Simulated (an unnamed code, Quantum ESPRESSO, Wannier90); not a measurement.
# zigzag Pd chain, bond 2.50 Å, width 1.6 Å: Wannier functions and conductance, part 2 of 4

Wanted: localised orbitals and the quantum conductance of this wire: zigzag Pd chain, bond 2.50 Å, width 1.6 Å.

Quantum ESPRESSO 7.5 and Wannier90 3.1.0; plane-wave DFT, PBEsol, GBRV ultrasoft pseudopotentials; cross-check by the unnamed code with PAW datasets.

So far. Step 2 (Self-consistent run): The run needed 12 iterations to bring the estimated error under 1e-07 Ry; the largest force on any atom, held or free, is 0.61 eV/Å.

**4. Neighbour list from wannier90 -pp**

Level of this step: maximally localised Wannier functions and ballistic conductance; plane-wave DFT, PBEsol, GBRV ultrasoft pseudopotentials (Wannier90).

The .win file sets projections and windows: states in the frozen window are kept exactly, the outer window gives room to disentangle.

wan.win reads:

```
num_wann = 18
num_bands = 40
num_iter = 200
num_print_cycles = 20
conv_tol = 1e-8
conv_window = 5
guiding_centres = true
dis_num_iter = 1500
dis_conv_tol = 1e-8
dis_win_min = -13.6667
dis_win_max = 6.3333
dis_froz_max = -1.1667
search_shells = 120
fermi_energy = -2.6667

transport = true
transport_mode = bulk
one_dim_axis = z
dist_cutoff = 19.11
dist_cutoff_mode = one_dim
tran_win_min = -4.0
tran_win_max = 2.0
tran_energy_step = 0.02

bands_plot = true
bands_num_points = 96
begin kpoint_path
G 0.0 0.0 0.0 Z 0.0 0.0 0.5
end kpoint_path

begin projections
Pd:s;p;d
end projections

begin unit_cell_cart
ang
  9.0000000000 0.0000000000 0.0000000000
  0.0000000000 8.0000000000 0.0000000000
  0.0000000000 0.0000000000 3.8418745425
end unit_cell_cart

begin atoms_frac
  Pd -0.0888888889 0.0000000000 0.0000000000
  Pd 0.0888888889 0.0000000000 0.5000000000
end atoms_frac

mp_grid = 1 1 10
begin kpoints
  0.0 0.0 0.0000000000
  0.0 0.0 0.1000000000
  0.0 0.0 0.2000000000
  0.0 0.0 0.3000000000
  0.0 0.0 0.4000000000
  0.0 0.0 0.5000000000
  0.0 0.0 0.6000000000
  0.0 0.0 0.7000000000
  0.0 0.0 0.8000000000
  0.0 0.0 0.9000000000
end kpoints
```

Launch:

```
$ OMP_NUM_THREADS=1 wannier90.x -pp wan > wan.pp.log
```

Log:

```text
+---------------------------------------------------+
             |                                                   |
             |                   WANNIER90                       |
             |                                                   |
             +---------------------------------------------------+
             |                                                   |
             |        Welcome to the Maximally-Localized         |
             |        Generalized Wannier Functions code         |
             |                             |
             |                                                   |
             |                                                   |
             |  Wannier90 Developer Group:                       |
             |    Giovanni Pizzi    (EPFL)                       |
             |    Valerio Vitale    (Cambridge)                  |
             |    David Vanderbilt  (Rutgers University)         |
             |    Nicola Marzari    (EPFL)                       |
             |    Ivo Souza         (Universidad del Pais Vasco) |
             |    Arash A. Mostofi  (Imperial College London)    |
             |    Jonathan R. Yates (University of Oxford)       |
             |                                                   |
             |  For the full list of Wannier90 3.x authors,      |
             |  please check the code documentation and the      |
             |  README on the GitHub page of the code            |
             |                                                   |
             |                                                   |
             |  Please cite                                      |
             |                                                   |
             |  [ref] "Wannier90 as a community code:            |
             |        new features and applications",            |
             |        G. Pizzi et al., J. Phys. Cond. Matt. 32,  |
             |        165902 (2020).                             |
             |            |
             |                                                   |
             |  in any publications arising from the use of      |
             |  this code. For the method please cite            |
             |                                                   |
             |  [ref] "Maximally Localized Generalised Wannier   |
             |         Functions for Composite Energy Bands"     |
             |         N. Marzari and D. Vanderbilt              |
             |         Phys. Rev. B 56 12847 (1997)              |
             |                                                   |
             |  [ref] "Maximally Localized Wannier Functions     |
             |         for Entangled Energy Bands"               |
             |         I. Souza, N. Marzari and D. Vanderbilt    |
             |         Phys. Rev. B 65 035109 (2001)             |
             |                                                   |
             |                                                   |
             | Copyright (c) 1996-2020                           |
             |        The Wannier90 Developer Group and          |
             |        individual contributors                    |
             |                                                   |
             |      Release: 3.1.0        5th March    2020      |
             |                                                   |
             | This program is free software; you can            |
             | redistribute it and/or modify it under the terms  |
             | of the GNU General Public License as published by |
             | the Free Software Foundation; either version 2 of |
             | the License, or (at your option) any later version|
             |                                                   |
             | This program is distributed in the hope that it   |
             | will be useful, but WITHOUT ANY WARRANTY; without |
             | even the implied warranty of MERCHANTABILITY or   |
             | FITNESS FOR A PARTICULAR PURPOSE. See the GNU     |
             | General Public License for more details.          |
             |                                                   |
             | You should have received a copy of the GNU General|
             | Public License along with this program; if not,   |
             | write to the Free Software Foundation, Inc.,      |
             | 675 Mass Ave, Cambridge, MA 02139, USA.           |
             |                                                   |
             +---------------------------------------------------+
[date or host left out]
             +---------------------------------------------------+

 ******************************************************************************
 * -> Using CODATA 2006 constant values                                       *
 *    (                      *
 * -> Using Bohr value from CODATA                                            *
 ******************************************************************************

 Running in serial (with parallel executable)

                                    ------
                                    SYSTEM
                                    ------

                              Lattice Vectors (Ang)
                    a_1     9.000000   0.000000   0.000000
                    a_2     0.000000   8.000000   0.000000
                    a_3     0.000000   0.000000   3.841875

                   Unit Cell Volume:     276.61497  (Ang^3)

                        Reciprocal-Space Vectors (Ang^-1)
                    b_1     0.698132   0.000000   0.000000
                    b_2     0.000000   0.785398   0.000000
                    b_3     0.000000   0.000000   1.635448

 *----------------------------------------------------------------------------*
 |   Site       Fractional Coordinate          Cartesian Coordinate (Ang)     |
 +----------------------------------------------------------------------------+
 | Pd   1  -0.08889   0.00000   0.00000   |   -0.80000   0.00000   0.00000    |
 | Pd   2   0.08889   0.00000   0.50000   |    0.80000   0.00000   1.92094    |
 *----------------------------------------------------------------------------*
                                ------------
                                K-POINT GRID
                                ------------

             Grid size =  1 x  1 x 10      Total points =   10

 *---------------------------------- MAIN ------------------------------------*
 |  Number of Wannier Functions               :                18             |
[...]
|  Iterations before starting guiding centres:                 0             |
 |  Iterations between using guiding centres  :                 1             |
 *----------------------------------------------------------------------------*
 *------------------------------- DISENTANGLE --------------------------------*
 |  Using band disentanglement                :                 T             |
 |  Total number of iterations                :              1500             |
 |  Mixing ratio                              :             0.500             |
 |  Convergence tolerence                     :         1.000E-08             |
 |  Convergence window                        :                 3             |
 *----------------------------------------------------------------------------*
 *-------------------------------- PLOTTING ----------------------------------*
 |  Plotting interpolated bandstructure       :                 T             |
 |   Number of K-path sections                :                 1             |
 |   Divisions along first K-path section     :                96             |
 |   Output format                            :           gnuplot             |
 |   Output mode                              :               s-k             |
 *----------------------------------------------------------------------------*
 |   K-space path sections:                                                   |
 |    From: G       0.000  0.000  0.000     To: Z       0.000  0.000  0.500   |
 *----------------------------------------------------------------------------*
 *------------------------------- TRANSPORT ----------------------------------*
 |  Transport mode                            :              bulk             |
 |   Hamiltonian from external files          :                 F             |
 |   System extended in                       :                 z             |
 |   Centre of the unit cell to which WF are translated (fract. coords):      |
 |                                       0.000000,    0.000000,    0.000000   |
 |  Fermi energy (eV)                         :            -2.667             |
 *----------------------------------------------------------------------------*

 *---------------------------------- K-MESH ----------------------------------*
 +----------------------------------------------------------------------------+
 |                    Distance to Nearest-Neighbour Shells                    |
 |                    ------------------------------------                    |
 |          Shell             Distance (Ang^-1)          Multiplicity         |
 |          -----             -----------------          ------------         |
 |             1                   0.163545                      2            |
 |             2                   0.327090                      2            |
 |             3                   0.490634                      2            |
 |             4                   0.654179                      2            |
 |             5                   0.698132                      2            |
 |             6                   0.717032                      4            |
 |             7                   0.770957                      4            |
 |             8                   0.785398                      2            |
 |             9                   0.802245                      4            |
 |            10                   0.817724                      2            |
 |            11                   0.850787                      4            |
 |            12                   0.853294                      4            |
 |            13                   0.926052                      4            |
 |            14                   0.956733                      4            |
 |            15                   0.981269                      2            |
 |            16                   1.022155                      4            |
[...]
|           113                   2.289343                      8            |
 |           114                   2.289627                      2            |
 |           115                   2.289992                      8            |
 |           116                   2.312872                      4            |
 |           117                   2.319448                      8            |
 |           118                   2.330513                      8            |
 |           119                   2.356194                      2            |
 |           120                   2.361864                      4            |
 +----------------------------------------------------------------------------+
 | The b-vectors are chosen automatically                                     |
 | SVD found small singular value, Rejecting this shell and trying the next   |
 | SVD found small singular value, Rejecting this shell and trying the next   |
 | The following shells are used:   1,  5,  8                                 |
 +----------------------------------------------------------------------------+
 |                        Shell   # Nearest-Neighbours                        |
 |                        -----   --------------------                        |
 |                          1               2                                 |
 |                          5               2                                 |
 |                          8               2                                 |
 +----------------------------------------------------------------------------+
 | Completeness relation is fully satisfied [Eq. (B1), PRB 56, 12847 (1997)]  |
 +----------------------------------------------------------------------------+
 |                  b_k Vectors (Ang^-1) and Weights (Ang^2)                  |
 |                  ----------------------------------------                  |
 |            No.         b_k(x)      b_k(y)      b_k(z)        w_b           |
 |            ---        --------------------------------     --------        |
 |             1         0.000000    0.000000    0.163545    18.693758        |
 |             2         0.000000    0.000000   -0.163545    18.693758        |
 |             3         0.698132    0.000000    0.000000     1.025877        |
 |             4        -0.698132    0.000000    0.000000     1.025877        |
 |             5         0.000000    0.785398    0.000000     0.810569        |
 |             6         0.000000   -0.785398    0.000000     0.810569        |
 +----------------------------------------------------------------------------+
 |                           b_k Directions (Ang^-1)                          |
 |                           -----------------------                          |
 |            No.           x           y           z                         |
 |            ---        --------------------------------                     |
 |             1         0.000000    0.000000    0.163545                     |
 |             2         0.698132    0.000000    0.000000                     |
 |             3         0.000000    0.785398    0.000000                     |
 +----------------------------------------------------------------------------+

 *============================================================================*

 Starting a new Wannier90 calculation ...

 Exiting... wan.nnkp written.
```

**5. Overlaps and projections**

pw2wannier90.x computes the overlaps between neighbouring k-points and the projections.

wan.p2w.in reads:

```
&inputpp
  prefix = 'nscf'
  outdir = './out'
  seedname = 'wan'
  write_mmn = .true.
  write_amn = .true.
  write_unk = .false.
/
```

Launch:

```
$ OMP_NUM_THREADS=1 mpirun -n 2 pw2wannier90.x -in wan.p2w.in > wan.p2w.out
```

Log:

```text
[banner, memory and clock lines left out]
Program PW2WANNIER v.7.5 starts

          URL

     Reading nscf_save data

     ./out/nscf.save/

     IMPORTANT: XC functional enforced from input :
     Exchange-correlation= PBESOL
                           (   1   4  10   8   0   0   0)
     Any further DFT definition will be discarded
     Please, verify this is what you really want

     negative rho (up, down):  1.511E-01 0.000E+00
     Reading collected, re-writing distributed wavefunctions

      Spin CASE ( default = unpolarized )

  Wannier mode is: standalone

  -----------------
  *** Reading nnkp
  -----------------

  Checking info from wannier.nnkp file

  - Real lattice is ok
  - Reciprocal lattice is ok
  - K-points are ok
  - Number of wannier functions is ok ( 18)
  - All guiding functions are given

  Projections:
   -0.088890    0.000000    0.000000  0  1  1    1.000000
   -0.088890    0.000000    0.000000  1  1  1    1.000000
   -0.088890    0.000000    0.000000  1  2  1    1.000000
   -0.088890    0.000000    0.000000  1  3  1    1.000000
   -0.088890    0.000000    0.000000  2  1  1    1.000000
   -0.088890    0.000000    0.000000  2  2  1    1.000000
   -0.088890    0.000000    0.000000  2  3  1    1.000000
   -0.088890    0.000000    0.000000  2  4  1    1.000000
   -0.088890    0.000000    0.000000  2  5  1    1.000000
    0.088890    0.000000    0.213437  0  1  1    1.000000
    0.088890    0.000000    0.213437  1  1  1    1.000000
    0.088890    0.000000    0.213437  1  2  1    1.000000
    0.088890    0.000000    0.213437  1  3  1    1.000000
    0.088890    0.000000    0.213437  2  1  1    1.000000
    0.088890    0.000000    0.213437  2  2  1    1.000000
    0.088890    0.000000    0.213437  2  3  1    1.000000
    0.088890    0.000000    0.213437  2  4  1    1.000000
    0.088890    0.000000    0.213437  2  5  1    1.000000

  Reading data about k-point neighbours

  All neighbours are found

  Opening pp-files

  *** Compute  A projections

  Number of local k points =       10
       1       2       3       4       5       6       7       8       9      10
  AMN calculated

  ---------------
  *** Compute  M
  ---------------

  Number of local k points =       10
       1       2       3       4       5       6       7       8       9      10
  MMN calculated

  *** Orbital terms are not computed

  *** SHC terms are not computed

  ----------------
  *** Write bands
  ----------------

  *** Plot info is not printed

  *** Parity info is not printed

  ------------
  *** Stop pp
  ------------

     Internal routines:
```

Hardware: 2 MPI ranks.

(Continued in part 3 of 4.)

[Logs are printed without paths, hosts, clocks, repeated set-up lines and the standing remarks that a program may print on its own settings, such as how far it seeks lower states.]

[Hosts, paths, dates, database ids (printed as entryN), source tags and the programs' standing remarks are cut or masked in the printed files.]

[Maps of the electrostatic potential energy from the unnamed code leave out the sawtooth potential of an applied field or a dipole correction, so their vacuum need not be flat; planar profiles and work functions include it.]
